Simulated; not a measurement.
# MoBr2 (1T sheet): how robust is the cRPA U?

What does U in MoBr2 (1T sheet) depend on besides the window?

Main program and level: unnamed code; constrained RPA on PBEsol, plane waves, PAW.

## 1. The structure

The cell holds 3 atoms: 1 Mo and 2 Br. Its edges and angles: a = 3.298 Å, b = 3.298 Å, c = 30.253 Å, α = 90.0°, β = 90.0°, γ = 120.0°. Vacuum lies along c.

The structure was relaxed with PBEsol. The structure was generated from a model, not taken from a measurement. The runs that relaxed it are not among those shown. The program's search for lower electronic states was switched off, so nothing shows that the state found is the lowest. The default PAW set here is soft_2. Its files were made with PBE. The Coulomb interaction is cut off across the vacuum.

## 2. Base: Mo t2g, bands v2 to c1, 6×6×1 mesh, medium accuracy

Constrained RPA screens the interaction with every transition except those inside the target bands, which a later many-body model would treat itself.

Contents of input.yaml:

```yaml
crystal:
  lattice:
    - [0.0, 2.3323613, 2.3323613]
    - [2.3323613, -2.3323613, 0.0]
    - [17.46662, 17.46662, -17.46662]
  atoms:
    - { symbol: Mo, position: [0.0, 0.0, 0.3177617107] }
    - { symbol: Br, position: [0.3333333333, 0.6666666667, 0.3760534113] }
    - { symbol: Br, position: [0.6666666667, 0.3333333333, 0.2594700101] }
  periodic: [true, true, false]
kpoints:
  mp_grid: { grid: [9, 9, 1] }
hamiltonian:
  xc: pbesol
scf:
  occupations: { method: gaussian, width: 0.08 }
  n_extra_bands: 19
  max_iter: 150
  lower_state_search: "off"
output:
  crpa:
    kmesh: [6, 6, 1]
    target_bands: [v2, c1]
    projections: [{ species: Mo, l: d, shell: 4, orbitals: [dxz, dyz, dxy] }]
  local_orbitals:
    kmesh: [12, 12, 1]
    orbitals: [{ species: Mo, l: d, shell: 4, orbitals: [dxz, dyz, dxy] }]
    window: { bands: [v2, c1] }
    seedname: lo
```

Launch:

```sh
$ dft run input.yaml --threads 8 --pin off --max-ram 14745MiB --backend cpu --events-out ev --progress --plain --runs-dir out
```

Numbers of over 12 decimals in the logs are rounded to 6 here.

The log of the run:

```text
scf.n_extra_bands = 19 over 14 filled bands (N_el = 28.0): the run solves 33 bands
Engine: dft, aarch64-unknown-linux-gnu
Pseudopotentials: kind: paw
Pseudopotential: Mo, paw, valence charge 14, recommended cutoff 420 eV (normal), Mo.paw
Pseudopotential: Br, paw, valence charge 7, recommended cutoff 420 eV (normal), Br.paw
Functional definition: PBEsol
  exchange = pbesol_x
  correlation = pbesol_c
Crystal: 3 atoms, lattice volume = 285.050 Å³
Basis set: ecut = 420 eV, 5693 PW (Γ)
Bands: 33, of which v1, the nominal top of the filled ones, is band 14 counted from 1 (13 counted from 0)
Symmetry: 12 space group operations
Space group: P-3m1 (ITA 164), of the structure as read, at distance tolerance 6.6e-5 Å
k-points: 12 of 81
Non-local potential: Mo, projectors of the file, l = 0: 3, l = 1: 2, l = 2: 2, l = 3: 1
Non-local potential: Br, projectors of the file, l = 0: 2, l = 1: 2, l = 2: 2
PAW form: soft (Blöchl's): semilocal exchange-correlation on the pseudo side does not see the compensation charge
PAW frozen core: Mo, regenerated for the run's functional, and the local potential with it (the file was generated under x = pbe(κ = 0.804, μ = 0.219515), c = pbe(β = 0.066725))
PAW frozen core: Br, regenerated for the run's functional, and the local potential with it (the file was generated under x = pbe(κ = 0.804, μ = 0.219515), c = pbe(β = 0.066725))
PAW one-centre angular grid: Mo, 590 points (default); XC on 64 Gauss nodes
PAW one-centre angular grid: Br, 110 points (default); XC on 64 Gauss nodes
Initial density: superposition of atomic densities (neutral atoms: chi_scale 0, normalization atom), corrected by the library's trained network
Initial wavefunctions: pseudopotential atomic-orbital guess
Functional: x = pbesol(κ = 0.804, μ = 0.123457), c = pbesol(β = 0.046)
SCF iter   1: F=—  HF=-10370.856278 eV  |F-HF|=—  |Δ(HF+E_count)|=         —  Δρ=2.59e-3  dr2=5.07e-2  ethr=1.77e-3  ⟨swp⟩=12.7  Hψ=3522  notcnv=0  defer=98
preconditioner: auto → LDOS  [metal: Δε(μ)=0.034 eV  Ē_g=13.929 eV  σ=0.080 eV  W_gap=0.23  n_scr=16 (ndim 8)  ℏωp=9.8 eV  f_vac=0.749  D(μ)=3.00/eV (n_scr^D=12)  β→1.0]
SCF iter   2: F=—  HF=-10370.850361 eV  |F-HF|=—  |Δ(HF+E_count)|=   5.92e-3  Δρ=1.72e-3  dr2=5.89e-3  ethr=1.81e-4  ⟨swp⟩=3.5  Hψ=806  notcnv=0  defer=153
SCF iter   3: F=—  HF=-10370.849535 eV  |F-HF|=—  |Δ(HF+E_count)|=   8.26e-4  Δρ=7.34e-4  dr2=2.00e-3  ethr=2.10e-5  ⟨swp⟩=3.0  Hψ=577  notcnv=0  defer=153
SCF iter   4: F=—  HF=-10370.849043 eV  |F-HF|=—  |Δ(HF+E_count)|=   4.92e-4  Δρ=1.61e-4  dr2=1.22e-4  ethr=7.14e-6  ⟨swp⟩=2.8  Hψ=456  notcnv=0  defer=153
SCF iter   5: F=—  HF=-10370.849032 eV  |F-HF|=—  |Δ(HF+E_count)|=   1.08e-5  Δρ=4.34e-5  dr2=2.06e-5  ethr=4.35e-7  ⟨swp⟩=2.8  Hψ=458  notcnv=0  defer=153
SCF iter   6: F=—  HF=-10370.849032 eV  |F-HF|=—  |Δ(HF+E_count)|=   4.63e-7  Δρ=1.35e-5  dr2=7.18e-7  ethr=7.35e-8  ⟨swp⟩=3.1  Hψ=489  notcnv=0  defer=153
SCF iter   7: F=-10370.849033 eV  HF=-10370.849033 eV  |F-HF|=1.18e-7  |Δ(HF+E_count)|=   7.62e-7  Δρ=3.62e-6  dr2=4.71e-8  ethr=3.57e-10  ⟨swp⟩=21.1  Hψ=3729  notcnv=0
SCF 1 converged in 7 iterations: F = -10370.849033 eV  dr2 = 4.71e-8
[...]
NSCF: frozen V_eff on 22 k-points
NSCF: frozen V_eff on 7 k-points
[...]
cRPA screening: q 1/36
cRPA screening: q 2/36
cRPA screening: q 8/36 (q-point 3)
cRPA screening: q 14/36 (q-point 4)
cRPA screening: q 17/36 (q-point 8)
cRPA screening: q 23/36 (q-point 9)
cRPA screening: q 35/36 (q-point 15)
SCF converged after 7 iterations
Free energy (F): -10370.849033 eV
Harris-Foulkes:  -10370.849033 eV  (|F-HF|=1.18e-7)
Internal energy: -10370.838715 eV  (E = F + TS)
E sigma→0 (E₀):  -10370.843874 eV
Entropy (-TS):   -0.010318 eV (-3.439 meV/atom)
Fermi energy:    -3.679534 eV
--- Per-component energies (eV) ---
  E_band       = -580.107748
  E_kinetic    = 710.546236
  E_local      = -46727.616430  (includes V_loc(G=0)·N_el)
  E_nonlocal   = 288.025134
  E_hartree    = 22877.082641
  E_xc         = -705.238014
  E_vxc        = -436.002871  (∫ρ·V_xc dr)
  E_paw        = -7550.387492  (= ΣΔE_a)
  E_vpaw       = -169.205201  (= ΣTr[D̂ρ^β])
  E_aug_tail   = 0.000025  (compensation charges beyond the density's cutoff)
  E_ewald      = 20736.355345
  E_core_change = 0.393840  (= ΣΔE_core)
  E_smearing   = -0.010318  (= −TS)
  E_closure    = -0.000000  (closes the sum)
  Σ components = -10370.849033   (vs F -10370.849033, Δ=0.00e0)
--- Band table (eV; the first three rows and the last of 12) ---
  k-point 0: bands = [... 10 lower, -6.1630, -6.1630, -5.7613, -4.6582, -4.6582, -2.5287, -2.5287, -1.0909, ... 15 higher]
  k-point 1: bands = [... 10 lower, -7.2747, -6.5220, -5.5831, -4.5832, -4.3195, -2.8815, -2.5205, -0.6403, ... 15 higher]
  k-point 2: bands = [... 10 lower, -8.0820, -6.9997, -5.7101, -4.3700, -3.7811, -2.8949, -2.4253, 0.1510, ... 15 higher]
  k-point 11: bands = [... 10 lower, -9.2003, -9.2003, -4.1460, -4.1460, -3.2874, -2.0265, -2.0265, 1.1759, ... 15 higher]
  the weakly bound empty levels are not read free of the cell's end (no_gap_told)
--- cRPA (band scheme, projected local orbitals): target bands 13..15 (1-based), 3 Wannier function(s), 6×6×1 mesh, 30 bands' worth read of 35 solved, ecut_chi 136.0 eV, v(q+G=0) probe_charge, pair densities all_electron ---
  χ-basis size per q: N_G = 1015..1053
  window electrons = 4.0000, filled by tetrahedron_uncorrected; constrained ε̄⁻¹(q = 0, 0) head = 0.559434; min gauge Gram eig = 0.4431
  Kanamori averages over each shell's own Wannier functions (sites counted from 0, functions from 1):
    Site 0, 4D, 3 of 5 d orbitals (Wannier functions 1, 2, 3; wannier90's mr 2, 3, 5):
      screened: U = 2.3684 eV, U' = 1.8680 eV, J = 0.2284 eV
      screened, to within: U = 4.6e-3 eV, U' = 4.6e-3 eV, J = 4.1e-4 eV
      bare: V = 9.9252 eV, V' = 9.1778 eV, J = 0.3473 eV
  Hermiticity witness max|P − P†| over intra, direct and exchange elements: 9.77e-15 eV (screened), 3.62e-17 eV (bare)
  Reality witness max|Im| over intra, direct and exchange elements: 1.49e-16 eV (screened), 7.83e-17 eV (bare)
```

Elapsed: 35 s, on 8 threads of Arm Neoverse V2, shared host; peak memory 2.5 GiB; 4.2 min of CPU time.

This step gave:

```yaml
u: 2.368 eV
u_prime_inter_orbital: 1.868 eV
j: 0.2284 eV
bare_v: 9.925 eV
bare_j: 0.3473 eV
stated_bound_on_u: 0.004575 eV
u_over_bare_v: 0.2386
electrons_in_the_window: 4.000
head_of_the_constrained_inverse_dielectric_matrix: 0.5594
least_eigenvalue_of_the_projection_s_overlap: 0.4431
target_functions: 3
bands_in_the_sums: 30
r_m_s_miss_of_the_model_bands: 0.005017 eV
width_of_the_target_bands: 3.786 eV
weight_of_the_projected_orbitals_in_the_window: 0.8228
```

On the Mo t2g shell, screening brings the on-site interaction from 9.9 eV down to U = 2.37 eV.

## 3. Changed: 9×9×1 mesh

input.yaml, as its differences from that of step 2:

```diff
@@ -21,9 +21,4 @@
   crpa:
-    kmesh: [6, 6, 1]
+    kmesh: [9, 9, 1]
     target_bands: [v2, c1]
     projections: [{ species: Mo, l: d, shell: 4, orbitals: [dxz, dyz, dxy] }]
-  local_orbitals:
-    kmesh: [12, 12, 1]
-    orbitals: [{ species: Mo, l: d, shell: 4, orbitals: [dxz, dyz, dxy] }]
-    window: { bands: [v2, c1] }
-    seedname: lo
```

The log of the run:

```text
[...]
Crystal: 3 atoms, lattice volume = 285.050 Å³
Basis set: ecut = 420 eV, 5693 PW (Γ)
Bands: 33, of which v1, the nominal top of the filled ones, is band 14 counted from 1 (13 counted from 0)
Symmetry: 12 space group operations
[...]
k-points: 12 of 81
[...]
SCF iter   1: F=—  HF=-10370.856278 eV  |F-HF|=—  |Δ(HF+E_count)|=         —  Δρ=2.59e-3  dr2=5.07e-2  ethr=1.77e-3  ⟨swp⟩=12.7  Hψ=3522  notcnv=0  defer=98
[...]
SCF iter   7: F=-10370.849033 eV  HF=-10370.849033 eV  |F-HF|=1.18e-7  |Δ(HF+E_count)|=   7.62e-7  Δρ=3.62e-6  dr2=4.71e-8  ethr=3.57e-10  ⟨swp⟩=21.1  Hψ=3729  notcnv=0
SCF 1 converged in 7 iterations: F = -10370.849033 eV  dr2 = 4.71e-8
[...]
NSCF: frozen V_eff on 12 k-points
[...]
cRPA screening: q 1/81
cRPA screening: q 2/81
cRPA screening: q 8/81 (q-point 3)
cRPA screening: q 14/81 (q-point 4)
cRPA screening: q 20/81 (q-point 5)
[...]
Internal energy: -10370.838715 eV  (E = F + TS)
E sigma→0 (E₀):  -10370.843874 eV
Entropy (-TS):   -0.010318 eV (-3.439 meV/atom)
Fermi energy:    -3.679534 eV
[...]
--- Band table (eV; the first three rows and the last of 12) ---
  k-point 0: bands = [... 10 lower, -6.1630, -6.1630, -5.7613, -4.6582, -4.6582, -2.5287, -2.5287, -1.0909, ... 15 higher]
  k-point 1: bands = [... 10 lower, -7.2747, -6.5220, -5.5831, -4.5832, -4.3195, -2.8815, -2.5205, -0.6403, ... 15 higher]
  k-point 2: bands = [... 10 lower, -8.0820, -6.9997, -5.7101, -4.3700, -3.7811, -2.8949, -2.4253, 0.1510, ... 15 higher]
  k-point 11: bands = [... 10 lower, -9.2003, -9.2003, -4.1460, -4.1460, -3.2874, -2.0265, -2.0265, 1.1759, ... 15 higher]
  the weakly bound empty levels are not read free of the cell's end (no_gap_told)
[...]
χ-basis size per q: N_G = 1001..1053
[...]
Site 0, 4D, 3 of 5 d orbitals (Wannier functions 1, 2, 3; wannier90's mr 2, 3, 5):
      screened: U = 2.5477 eV, U' = 2.0263 eV, J = 0.2384 eV
      screened, to within: U = 5.4e-3 eV, U' = 5.4e-3 eV, J = 4.3e-4 eV
      bare: V = 10.1105 eV, V' = 9.3411 eV, J = 0.3573 eV
[...]
[key lines of the parts left out:]
SCF converged after 7 iterations
Free energy (F): -10370.849033 eV
```

Elapsed: 2 min, on 8 threads; peak memory 2.5 GiB.

This step gave:

* U: 2.548 eV
* U prime (inter-orbital): 2.026 eV
* J: 0.2384 eV
* bare V: 10.11 eV
* bare J: 0.3573 eV
* stated bound on U: 0.005376 eV
* U over bare V: 0.2520
* electrons in the window: 4.000
* head of the constrained inverse dielectric matrix: 0.6034
* least eigenvalue of the projection's overlap: 0.2574
* target functions: 3
* bands in the sums: 30
* width of the target bands: 3.786 eV
* weight of the projected orbitals in the window: 0.8228

On the Mo t2g shell, screening brings the on-site interaction from 10.1 eV down to U = 2.55 eV.

## 4. Changed: 3×3×1 mesh

input.yaml, as its differences from that of step 3:

```diff
@@ -21,3 +21,3 @@
   crpa:
-    kmesh: [9, 9, 1]
+    kmesh: [3, 3, 1]
     target_bands: [v2, c1]
```

The log of the run:

```text
[...]
Crystal: 3 atoms, lattice volume = 285.050 Å³
Basis set: ecut = 420 eV, 5693 PW (Γ)
Bands: 33, of which v1, the nominal top of the filled ones, is band 14 counted from 1 (13 counted from 0)
Symmetry: 12 space group operations
[...]
k-points: 12 of 81
[...]
the weakly bound empty levels are not read free of the cell's end (no_gap_told)
[...]
χ-basis size per q: N_G = 1024..1053
[...]
Site 0, 4D, 3 of 5 d orbitals (Wannier functions 1, 2, 3; wannier90's mr 2, 3, 5):
      screened: U = 3.2227 eV, U' = 2.6065 eV, J = 0.2841 eV
      screened, to within: U = 8.0e-3 eV, U' = 8.0e-3 eV, J = 5.8e-4 eV
      bare: V = 11.4161 eV, V' = 10.5369 eV, J = 0.4117 eV
[...]
[key lines of the parts left out:]
SCF converged after 7 iterations
Free energy (F): -10370.849033 eV
Fermi energy:    -3.679534 eV
```

Elapsed: 13 s, on 8 threads; peak memory 2.2 GiB; 91 s of CPU time.

This step gave:

- U: 3.223 eV
- U prime (inter-orbital): 2.606 eV
- J: 0.2841 eV
- bare V: 11.42 eV
- bare J: 0.4117 eV
- stated bound on U: 0.007951 eV
- U over bare V: 0.2823
- electrons in the window: 4
- head of the constrained inverse dielectric matrix: 0.5896
- least eigenvalue of the projection's overlap: 0.7372
- target functions: 3
- bands in the sums: 30
- width of the target bands: 3.786 eV
- weight of the projected orbitals in the window: 0.8228

On the Mo t2g shell, screening brings the on-site interaction from 11.4 eV down to U = 3.22 eV.

## 5. Changed: accuracy high

input.yaml, as its differences from that of step 4:

```diff
@@ -21,4 +21,5 @@
   crpa:
-    kmesh: [3, 3, 1]
+    kmesh: [6, 6, 1]
     target_bands: [v2, c1]
     projections: [{ species: Mo, l: d, shell: 4, orbitals: [dxz, dyz, dxy] }]
+    accuracy: high
```

The log of the run:

```text
[...]
Crystal: 3 atoms, lattice volume = 285.050 Å³
Basis set: ecut = 420 eV, 5693 PW (Γ)
Bands: 33, of which v1, the nominal top of the filled ones, is band 14 counted from 1 (13 counted from 0)
Symmetry: 12 space group operations
[...]
k-points: 12 of 81
[...]
the weakly bound empty levels are not read free of the cell's end (no_gap_told)
[...]
χ-basis size per q: N_G = 1015..1053
[...]
Site 0, 4D, 3 of 5 d orbitals (Wannier functions 1, 2, 3; wannier90's mr 2, 3, 5):
      screened: U = 2.3690 eV, U' = 1.8684 eV, J = 0.2286 eV
      screened, to within: U = 4.2e-4 eV, U' = 4.2e-4 eV, J = 3.5e-5 eV
      bare: V = 9.9252 eV, V' = 9.1778 eV, J = 0.3473 eV
[...]
[key lines of the parts left out:]
SCF converged after 7 iterations
Free energy (F): -10370.849033 eV
Fermi energy:    -3.679534 eV
```

It took 48 s on 8 threads; peak memory 2.5 GiB.

Numbers from this step:

```yaml
u: 2.369 eV
u_prime_inter_orbital: 1.868 eV
j: 0.2286 eV
bare_v: 9.925 eV
bare_j: 0.3473 eV
stated_bound_on_u: 4.19e-4 eV
u_over_bare_v: 0.2387
electrons_in_the_window: 4.000
head_of_the_constrained_inverse_dielectric_matrix: 0.5594
least_eigenvalue_of_the_projection_s_overlap: 0.4431
target_functions: 3
bands_in_the_sums: 30
width_of_the_target_bands: 3.786 eV
weight_of_the_projected_orbitals_in_the_window: 0.8228
```

On the Mo t2g shell, screening brings the on-site interaction from 9.9 eV down to U = 2.37 eV.

## 6. Changed: sums over states on smooth products

input.yaml, as its differences from that of step 5:

```diff
@@ -24,2 +24,5 @@
     projections: [{ species: Mo, l: d, shell: 4, orbitals: [dxz, dyz, dxy] }]
-    accuracy: high
+    accuracy: sum_over_states
+    pair_densities: pseudo
+    n_empty_bands: 28
+    ecut_chi: 136
```

The log of the run:

```text
[...]
Crystal: 3 atoms, lattice volume = 285.050 Å³
Basis set: ecut = 420 eV, 5693 PW (Γ)
Bands: 33, of which v1, the nominal top of the filled ones, is band 14 counted from 1 (13 counted from 0)
Symmetry: 12 space group operations
[...]
k-points: 12 of 81
[...]
χ-basis size per q: N_G = 1015..1053
[...]
U and J over all bands: no bound (output.crpa.accuracy: sum_over_states); those below are of the sums over the bands read on the sphere of ecut_chi alone
[...]
Site 0, 4D, 3 of 5 d orbitals (Wannier functions 1, 2, 3; wannier90's mr 2, 3, 5):
      screened: U = 2.5148 eV, U' = 1.8990 eV, J = 0.2719 eV
      bare: V = 9.9252 eV, V' = 9.1778 eV, J = 0.3473 eV
[...]
[key lines of the parts left out:]
SCF converged after 7 iterations
Free energy (F): -10370.849033 eV
Fermi energy:    -3.679534 eV
```

Wall time 4.8 s (8 threads); peak memory 0.7 GiB; 31 s of CPU time.

This variant gives U = 2.51 eV against 2.37 eV. It is a finite sum over empty states with no bound on its error and stays out of the table below.

[end of part 1 of 2]

[Paths, hosts, dates, memory and timing lines, banners, echoed tables and standing remarks are left out of the program output.]

[Logs are printed without paths, hosts, clocks, repeated set-up lines and the standing remarks that a program may print on its own settings, such as how far it seeks lower states.]

[Runs of the session that timed out or met a known fault of the program may be left out.]

[Hosts, paths, dates, database ids (printed as entryN), source tags and the programs' standing remarks are cut or masked in the printed files.]
